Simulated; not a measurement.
# Calculated records

Some values are withheld and marked by numbers in brackets.

## H-SiSi-Cl chair monolayer in a perpendicular field

The cell holds 4 atoms: 1 Cl, 2 Si and 1 H. Its edges and angles: a = 3.876 Å, b = 3.876 Å, c = 22.307 Å, α = 90.0°, β = 90.0°, γ = 120.0°. Vacuum lies along c.

```
method                                     : plane-wave DFT, PBE-D3(BJ), built-in PAW (and 1 further level or step)
program                                    : unnamed code
settings of one run                        : cutoff 420 eV, 18×18×1 k-mesh, smearing width 0.02585 eV, 1 layers, stack H-SiSi-Cl chair monolayer
cost                                       : 4 runs, 79 s in all on 2 threads of Arm Neoverse V1, shared host (the runs of this entry)
notes                                      : The program’s warnings: xc potential rough in thin density. Semilocal functionals give gaps that are too small, and excitons are not included.
gap without field                          : 1.87 eV
ionisation energy, upper face              : 4.88 eV
electron affinity, upper face              : 3.01 eV
step between the vacuum levels             : [1]
equivalent conductor thickness, atoms held : 4.66 Å
```

**Question.** What are the withheld values?

[1] step between the vacuum levels (H-SiSi-Cl chair monolayer): -1.11 eV. The two faces differ: the vacuum level above lies 1.11 eV lower than the one below.

[Logs are printed without paths, hosts, clocks, repeated set-up lines and the standing remarks that a program may print on its own settings, such as how far it seeks lower states.]

[Hosts, paths, dates, database ids (printed as entryN), source tags and the programs' standing remarks are cut or masked in the printed files.]

[Maps of the electrostatic potential energy from the program leave out the sawtooth potential of an applied field or a dipole correction, so their vacuum need not be flat; planar profiles and work functions include it.]
